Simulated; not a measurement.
# Quasiparticle gap of SnSe2/SnSe2 (1T multilayer)

Aim: the quasiparticle gap of SnSe2/SnSe2 (1T multilayer), starting from PBE.

Main program and level: unnamed code; PBE, then G0W0 on it, plane waves, PAW.

Report form: the programs' logs are mostly left out.

In doubt: masses and optical values from hybrid runs of this build are listed as unsure (in some of the runs), which bears on the screening that GW takes from such a start.

## (1) The structure

The cell holds 6 atoms: 2 Sn and 4 Se. Its edges and angles: a = 3.870 Å, b = 3.870 Å, c = 46.000 Å, α = 90.0°, β = 90.0°, γ = 120.0°. It derives from Se2Sn1. Regions: layer 1 (SnSe2), 3 atoms (1 Sn and 2 Se); layer 2 (SnSe2), 3 atoms (1 Sn and 2 Se). Vacuum lies along c.

The start is a generated structure, not a measured one. At the settings of the band run the largest force is still 0.10 eV/Å. The Coulomb interaction is cut off across the vacuum.

## (2) Relaxing the structure

The structure is relaxed first.

This step: DFT, PBE-D3(BJ), plane waves, PAW; PAW set soft_1.

Contents of input.yaml:

```yaml
crystal:
  lattice:
    - [3.87, 0.0, 0.0]
    - [-1.935, 3.3515183126, 0.0]
    - [0.0, 0.0, 46.0]
  atoms:
    - { symbol: Sn, position: [0.0, 0.0, 0.4319565218] }
    - { symbol: Se, position: [0.3333333333, 0.6666666667, 0.4663043478] }
    - { symbol: Se, position: [0.6666666667, 0.3333333333, 0.3976086956] }
    - { symbol: Sn, position: [0.0, 0.0, 0.5680434782] }
    - { symbol: Se, position: [0.3333333333, 0.6666666667, 0.6023913044] }
    - { symbol: Se, position: [0.6666666667, 0.3333333333, 0.5336956522] }
  periodic: [true, true, false]
kpoints:
  mp_grid: { grid: [6, 6, 1] }
hamiltonian:
  xc: pbe
  dispersion: d3bj
  pseudopotentials: { kind: paw, paw: { folder: soft_1 } }
scf:
  occupations: { method: fermi_dirac, width: 0.02 }
relax:
  f_tol: 0.01
  max_steps: 100
  cell: {}
```

Command:

```bash
$ dft run input.yaml --threads 3 --pin off --max-ram 92160MiB --backend cuda --events-out ev --progress --plain --runs-dir out --devices 1 --max-vram 13GiB
```

The job ended after 21 s (1 × NVIDIA H100 80GB HBM3 (shared by 6 runs) with 3 threads of AMD EPYC 7R13 (Zen 3), shared host; peak memory 1.1 GiB; 20 s of CPU time).

Relaxation path:

| step | energy less that of the first step (eV) | largest force component (eV/Å) | volume (Å³) |
| --- | --- | --- | --- |
| 1 | 0.0000 | 0.1038 | 596.64 |
| 2 | -0.0018 | 0.3283 | 579.29 |
| 3 | -0.0268 | 0.0211 | 587.05 |
| 4 | -0.0276 | 0.0009 | 587.22 |
| 5* | -0.0274 | 0.0009 | 587.22 |

Relaxation steps marked * repeat the geometry before them on a plane-wave basis chosen anew for their cell, so energy and pressure can jump there.

The run keeps the 12 symmetry operations that it works with, so distortions that break them were not tested.

| cell as run | before | after | change |
| --- | --- | --- | --- |
| a (Å) | 3.870 | 3.839 | -0.8 % |
| b (Å) | 3.870 | 3.839 | -0.8 % |

The atoms that moved most (Å, along periodic axes as changes of fractional coordinates times the final cell, across vacuum about the mean position):

| atom | dx | dy | dz | length |
| --- | --- | --- | --- | --- |
| Se2 | 0.000 | 0.000 | 0.159 | 0.159 |
| Se6 | 0.000 | 0.000 | -0.159 | 0.159 |
| Sn4 | 0.000 | 0.000 | -0.145 | 0.145 |
| Sn1 | 0.000 | 0.000 | 0.145 | 0.145 |
| Se3 | 0.000 | 0.000 | 0.132 | 0.132 |
| Se5 | 0.000 | 0.000 | -0.132 | 0.132 |

Final coordinates:

```cif
data_structure
_symmetry_space_group_name_H-M 'P 1'
_symmetry_Int_Tables_number 1
_cell_length_a 3.8393
_cell_length_b 3.8393
_cell_length_c 46.0000
_cell_angle_alpha 90.000
_cell_angle_beta 90.000
_cell_angle_gamma 120.000
_cell_volume 587.22
loop_
_atom_site_label
_atom_site_type_symbol
_atom_site_fract_x
_atom_site_fract_y
_atom_site_fract_z
_atom_site_occupancy
Sn1 Sn 0.00000 0.00000 0.43511 1
Se2 Se 0.33333 0.66667 0.46976 1
Se3 Se 0.66667 0.33333 0.40047 1
Sn4 Sn 0.00000 0.00000 0.56489 1
Se5 Se 0.33333 0.66667 0.59953 1
Se6 Se 0.66667 0.33333 0.53024 1
```

The program's warnings for this run: band table not solved further.

## (3) Bands along the symmetry lines

Levels along a band path and on the mesh show where this functional puts the band edges.

This step: DFT, PBE, plane waves, PAW; PAW set soft_1.

The cell differs from the one that the last finished run ended in (c 46.000 → 41.500 Å).

Contents of input.yaml:

```yaml
crystal:
  lattice:
    - [3.8393244952, 0.0, 0.0]
    - [-1.9196622476, 3.3249525462, 0.0]
    - [0.0, 0.0, 41.5]
  atoms:
    - { symbol: Sn, position: [0.0, 0.0, 0.4280748414] }
    - { symbol: Se, position: [0.3333333333, 0.6666666667, 0.4664791567] }
    - { symbol: Se, position: [0.6666666667, 0.3333333333, 0.3896829254] }
    - { symbol: Sn, position: [0.0, 0.0, 0.5719251586] }
    - { symbol: Se, position: [0.3333333333, 0.6666666667, 0.6103170746] }
    - { symbol: Se, position: [0.6666666667, 0.3333333333, 0.5335208433] }
  periodic: [true, true, false]
kpoints:
  mp_grid: { grid: [6, 6, 1] }
  band_path:
    path:
      - [0, 0, 0]
      - [0.5, 0, 0]
      - [0.3333333333333, 0.3333333333333, 0]
      - [0, 0, 0]
    npoints: 10
hamiltonian:
  xc: pbe
  pseudopotentials: { kind: paw, paw: { folder: soft_1 } }
scf:
  occupations: { method: fermi_dirac, width: 0.02 }
  n_extra_bands: 6
output:
  eigenvalues: true
  forces: true
  stress: true
  write_density: true
  write_potential: true
  elf: true
  volumetric_format: npy
```

It took 12 s on 1 × NVIDIA H100 80GB HBM3 (shared by 6 runs) with 3 threads; peak memory 1.1 GiB.

This step gave:

```yaml
filled_bands: 46
gap: 0.6642 eV
valence_top_at: k = (0.150, 0.000, 0.000)
conduction_bottom_at: M
least_direct_gap: 0.9350 eV
cell_height: 41.5 Å
thickness_between_outer_atoms: 9.156 Å
ionisation_potential_top_face: 5.940 eV
electron_affinity_top_face: 5.276 eV
```

Over mesh and path the gap is 0.664 eV, from k = (0.150, 0.000, 0.000) to k = (0.500, 0.000, 0.000). The least direct gap found is 0.935 eV, at k = (0.500, 0.000, 0.000).

The electronic bands at the labelled points (eV, zero at the top of the highest nominally filled band):

| point | band 43 | band 44 | band 45 | band 46 | band 47 | band 48 | band 49 | band 50 |
| --- | --- | --- | --- | --- | --- | --- | --- | --- |
| Γ | -0.23 | -0.23 | -0.11 | -0.11 | 1.25 | 2.14 | 3.01 | 3.13 |
| halfway | -1.19 | -0.32 | -0.32 | -0.07 | 1.52 | 1.99 | 3.93 | 4.32 |
| M | -1.10 | -0.70 | -0.59 | -0.27 | 0.66 | 1.01 | 3.87 | 4.15 |
| halfway | -1.18 | -1.15 | -0.71 | -0.45 | 1.44 | 1.57 | 4.70 | 4.93 |
| K | -1.33 | -1.33 | -0.53 | -0.53 | 1.33 | 2.09 | 4.80 | 4.80 |
| halfway | -1.12 | -0.98 | -0.63 | -0.11 | 2.05 | 2.08 | 4.55 | 4.66 |
| Γ | -0.23 | -0.23 | -0.11 | -0.11 | 1.25 | 2.14 | 3.01 | 3.13 |

Valence density in the ca plane at fractional y = 0.000, with atoms of Sn within 0.2 Å of it. It is the smooth field of the valence electrons, not physical close to the nuclei.

Ten steps, logarithmic in the rise over the least value, from '0' (0 e/Å³) to '9' (11 e/Å³), each cell a mean:
```
00000000000000000000125899631100000012479973
00000000000000000001123566421100000012256642
00000000000000000011222233222110001122223322
00000000000000000012222211222221011222221122
00000000000000000122322111222221111222211112
00000000000000000112222111222221111222211112
00000000000000000012222222222211001122222222
00000000000000000001122344321110000112234432
00000000000000000000124787531100000012368863
00000000000000000000125899731000000012489984
```
Columns run along c (16.0 Å, from fractional 0.22 to 0.60 of the cell), rows up along a (3.8 Å). Atoms in or near the plane, at fractional coordinates: Sn at (0.43, 0.00), Sn at (0.57, 0.00).

ELF in the ca plane at fractional y = 0.000, with atoms of Sn within 0.2 Å of it. It is the smooth field of the valence electrons, not physical close to the nuclei.

Ten even steps from '0' (0.00) to '9' (0.73), each cell a mean:
```
00000000000000000000233100232100000013310013
00000000000000000012343322344210001234332233
00000000000000002356665333466652013566543345
00000000000000024789986423579984116898743347
00000000000000136899987312589995127999742247
00000000000000135899987422589995126999742247
00000000000000013578876433578873114788643346
00000000000000001234554333345431002345433334
00000000000000000001233201333100000123320023
00000000000000000000232000132100000013310013
```
Columns run along c (16.0 Å, from fractional 0.22 to 0.60 of the cell), rows up along a (3.8 Å). Atoms in or near the plane, at fractional coordinates: Sn at (0.43, 0.00), Sn at (0.57, 0.00).

## (4) G0W0 on the 6×6×1 mesh

G0W0 replaces the xc potential by a self-energy built once from the orbitals of the start. Levels are corrected in the window of bands that the input names, at points of the mesh.

This step: G0W0 on PBE, plane waves, PAW; PAW set soft_1.

input.yaml, the sections that differ from step 3:

```yaml
kpoints:
  mp_grid: { grid: [6, 6, 1] }
scf:
  occupations: { method: fixed }
  convergence: { dr2_threshold: 1.0e-10 }
gw:
  n_empty_bands: 704
  ecut_chi: 70.0
  qp_bands: [v2, c2]
  qp_kpoints: band_edges
  screening: { model: contour_deformation }
# crystal, hamiltonian: as in step 3
# output: removed
```

The job ended after 59 s (1 × NVIDIA H100 80GB HBM3 (shared by 6 runs) with 3 threads; peak memory 2.8 GiB; 91 s of CPU time).

This step gave:

* bands summed: 750
* plane waves in the screening matrix: 747
* q-points in the mesh: 36
* G0W0 gap over the corrected points: 1.318 eV
* k of the valence top: 0, 0.1667, 0
* k of the conduction bottom: 0, -0.5, 0
* starting gap on the mesh: 0.6673 eV
* Z at the valence top: 0.7139
* Z at the conduction bottom: 0.7398
* least direct G0W0 gap over the corrected points: 1.609 eV

Over all 7 irreducible mesh points the G0W0 gap is 1.318 eV, from k = (0.000, 0.167, 0.000) to k = (0.000, -0.500, 0.000). The PBE gap of this run on the mesh is 0.667 eV. The two states that bound the G0W0 gap lie that far apart at the start, so the correction of the gap is 1.318 − 0.667 = +0.651 eV.

Labels follow the order of the start: v1 is the top filled band, c1 the lowest empty one; levels that stay degenerate share a row, the window can cut a multiplet, doubted levels are not marked in this list, bands outside the window were not corrected, and the list may be a part of the corrected levels. Levels before and after the correction, in eV, zero at the valence-band top of each column:

|  | conduction bottom | valence top |
| --- | --- | --- |
| Kohn-Sham | 0.67 | 0.00 |
| G0W0 | 1.32 | 0.00 |

|  | level | occupation | energy (eV) |
| --- | --- | --- | --- |
| Kohn-Sham | (0 0.167 0) v2 | 2 | -0.203 |
| Kohn-Sham | (0 0.167 0) v1 | 2 | 0.000 |
| Kohn-Sham | (0 0.167 0) c1 | 0 | 1.997 |
| Kohn-Sham | (0 0.167 0) c2 | 0 | 2.302 |
| Kohn-Sham | (0 -0.5 0) v2 | 2 | -0.589 |
| Kohn-Sham | (0 -0.5 0) v1 | 2 | -0.268 |
| Kohn-Sham | (0 -0.5 0) c1 | 0 | 0.667 |
| Kohn-Sham | (0 -0.5 0) c2 | 0 | 1.013 |
| G0W0 | (0 0.167 0) v2 | 2 | -0.217 |
| G0W0 | (0 0.167 0) v1 | 2 | 0.000 |
| G0W0 | (0 0.167 0) c1 | 0 | 2.761 |
| G0W0 | (0 0.167 0) c2 | 0 | 3.098 |
| G0W0 | (0 -0.5 0) v2 | 2 | -0.630 |
| G0W0 | (0 -0.5 0) v1 | 2 | -0.292 |
| G0W0 | (0 -0.5 0) c1 | 0 | 1.318 |
| G0W0 | (0 -0.5 0) c2 | 0 | 1.661 |

The parts of the quasiparticle energy for the two states that bound the G0W0 gap, in eV on the run's own scale (QP = start + Σx + Σc − Vxc, with Σc at the quasiparticle energy):

| edge | k | band | start | Σx | Σc | Vxc | Z | QP |
| --- | --- | --- | --- | --- | --- | --- | --- | --- |
| valence top | (0.000, 0.167, 0.000) | 46 | −5.943 | −17.507 | 1.631 | −15.555 | 0.714 | −6.264 |
| conduction bottom | (0.000, -0.500, 0.000) | 47 | −5.276 | −10.951 | −2.673 | −13.953 | 0.740 | −4.946 |

## (5) Spin-orbit coupling in PBE

This run has two-component orbitals with spin-orbit coupling.

This step: DFT, PBE with spin-orbit coupling, plane waves, PAW; PAW set soft_1.

input.yaml, as its differences from that of step 4:

```diff
@@ -15,13 +15,21 @@
   mp_grid: { grid: [6, 6, 1] }
+  band_path:
+    path:
+      - [0.0, 0.0, 0.0]
+      - [0.5, 0.0, 0.0]
+      - [0.3333333333, 0.3333333333, 0.0]
+      - [0.15, 0.0, 0.0]
+    npoints: 1
 hamiltonian:
   xc: pbe
-  pseudopotentials: { kind: paw, paw: { folder: soft_1 } }
+  pseudopotentials: { kind: paw_fr, paw: { folder: soft_1 } }
 scf:
-  occupations: { method: fixed }
-  convergence: { dr2_threshold: 1.0e-10 }
-gw:
-  n_empty_bands: 704
-  ecut_chi: 70.0
-  qp_bands: [v2, c2]
-  qp_kpoints: band_edges
-  screening: { model: contour_deformation }
+  occupations: { method: fermi_dirac, width: 0.02 }
+  n_extra_bands: 12
+magnetization:
+  noncollinear: true
+  spin_orbit: true
+output:
+  eigenvalues: true
+  forces: true
+  stress: true
```

It took 10 s on 1 × NVIDIA H100 80GB HBM3 (shared by 6 runs) with 3 threads; peak memory 1.3 GiB.

Numbers from this step:

- gap: 0.6474 eV
- valence top at: k = (0.150, 0.000, 0.000)
- conduction bottom at: M
- least direct gap: 0.9423 eV
- cell height: 41.5 Å
- thickness between outer atoms: 9.156 Å
- ionisation potential (top face): 5.905 eV
- electron affinity (top face): 5.257 eV

Over mesh and listed points the gap is 0.647 eV, from k = (0.150, 0.000, 0.000) to k = (0.500, 0.000, 0.000). The least direct gap found is 0.942 eV, at k = (0.500, 0.000, 0.000). PBE+SOC against PBE: 0.647 − 0.664 = −0.017 eV, with the same mesh, set of files (read in its fully relativistic form for the spin-orbit run) and cutoff, and both edges at the same k points. The spin-orbit run sees mesh and listed points alone, so its gap is an upper bound: the coupling can move an edge off these points, and the change over the zone, its sign included where it is small, is not known.

## (6) Side by side

Each gap is the least one over the points named; times are wall times on shared hosts, not benchmarks. A G0W0 time includes the run's own self-consistent start. Runs with listed points see these and the mesh alone, so an edge that moves elsewhere is missed. Rows marked * are further runs, not shown as steps, whose inputs differ from the G0W0 step on the same start in the columns given; solver thresholds can differ too. Symmetry makes (0.500, 0.000, 0.000) and (0.000, -0.500, 0.000) one point.

| level | mesh | files, cutoff | bands summed, screening | points | gap (eV) | valence top | conduction bottom | least direct gap (eV) | time |
| --- | --- | --- | --- | --- | --- | --- | --- | --- | --- |
| PBE | 6×6×1 | soft_1 PAW, 420 eV | - | mesh and path | 0.664 | (0.150, 0.000, 0.000) | (0.500, 0.000, 0.000) | 0.935 | 12 s |
| PBE+SOC | 6×6×1 | soft_1 PAW, 420 eV | - | mesh and listed points | 0.647 | (0.150, 0.000, 0.000) | (0.500, 0.000, 0.000) | 0.942 | 10 s |
| G0W0@PBE* | 6×6×1 | soft_1 PAW, 420 eV | 327, 38 eV | all 7 irreducible mesh points | 1.292 | (0.000, 0.167, 0.000) | (0.000, -0.500, 0.000) | 1.602 | 25 s |
| G0W0@PBE | 6×6×1 | soft_1 PAW, 420 eV | 750, 70 eV | all 7 irreducible mesh points | 1.318 | (0.000, 0.167, 0.000) | (0.000, -0.500, 0.000) | 1.609 | 59 s |

## (7) Results

```yaml
pbe_gap_over_mesh_and_path: 0.664 eV, from k = (0.150, 0.000, 0.000) to k = (0.500, 0.000, 0.000)
g0w0_pbe_gap_over_all_7_irreducible_mesh_points: 1.318 eV, from k = (0.000, 0.167, 0.000) to k = (0.000, -0.500, 0.000)
pbe_soc_gap_over_mesh_and_listed_points: 0.647 eV
gw_settings: 6×6×1 mesh, 704 empty bands, screening to 70 eV, PAW set soft_1 files
known_limits: finite bands, screening cutoff and k mesh; no spin-orbit coupling in G0W0; screening cutoff under 40 eV in some runs
```

What this shows: Over all 7 irreducible mesh points the G0W0 gap is 1.318 eV, from k = (0.000, 0.167, 0.000) to k = (0.000, -0.500, 0.000). The PBE gap of this run on the mesh is 0.667 eV. The two states that bound the G0W0 gap lie that far apart at the start, so the correction of the gap is 1.318 − 0.667 = +0.651 eV. The valence state moves by −6.264 − (−5.943) = −0.321 eV and the conduction state by −4.946 − (−5.276) = +0.330 eV, on the run's own scale; with 327 bands the edge states move by −0.026 and +0.599 eV, so the split between the edges depends on the bands and cutoff. Over mesh and path, PBE puts the valence top at k = (0.150, 0.000, 0.000), where no G0W0 correction was computed. The G0W0 gap over the whole zone is therefore not known from this run; at its settings it can only be equal to or under the 1.318 eV found, and no correction is carried over from another point. For the start itself the gap is 0.664 eV over mesh and path and 0.667 eV on the mesh of the G0W0 run. From 327 bands and 38 eV to 750 bands and 70 eV the gap moves by 1.318 − 1.292 = +0.026 eV; bands and screening cutoff rise together, so their parts are not told apart. Two runs can't test a law of convergence, so the limit is not known. G0W0 on other starts in this series, not shown as steps and not all at these settings: 1.691 eV on HSE06 (6×6×1, soft_1 PAW, 373 bands, 42 eV). PBE+SOC against PBE: 0.647 − 0.664 = −0.017 eV, with the same mesh, set of files (read in its fully relativistic form for the spin-orbit run) and cutoff, and both edges at the same k points. The spin-orbit run sees mesh and listed points alone, so its gap is an upper bound: the coupling can move an edge off these points, and the change over the zone, its sign included where it is small, is not known. What spin-orbit coupling does to the G0W0 levels was not computed, so no sum with the G0W0 gap is formed. The G0W0 runs are scalar-relativistic. No pair of G0W0 runs that differ in the mesh alone is shown (6×6×1 is a supercell whose nearest images lie 23 Å apart), so the error from the mesh is not known here. G0W0 is shown with one set of atomic data (soft_1 PAW), so the error from the files is not known here. A screening cutoff under 40 eV is crude: G0W0@PBE with 327 bands at 38 eV.

[Paths, hosts, dates, memory and timing lines, banners, echoed tables and standing remarks are left out of the program output.]

[Logs are printed without paths, hosts, clocks, repeated set-up lines and the standing remarks that a program may print on its own settings, such as how far it seeks lower states.]

[Runs of the session that timed out or met a known fault of the program may be left out.]

[Cells called generated may have been cut or substituted from an entry of the Crystallography Open Database or the Materials Project.]

[Hosts, paths, dates, database ids (printed as entryN), source tags and the programs' standing remarks are cut or masked in the printed files.]
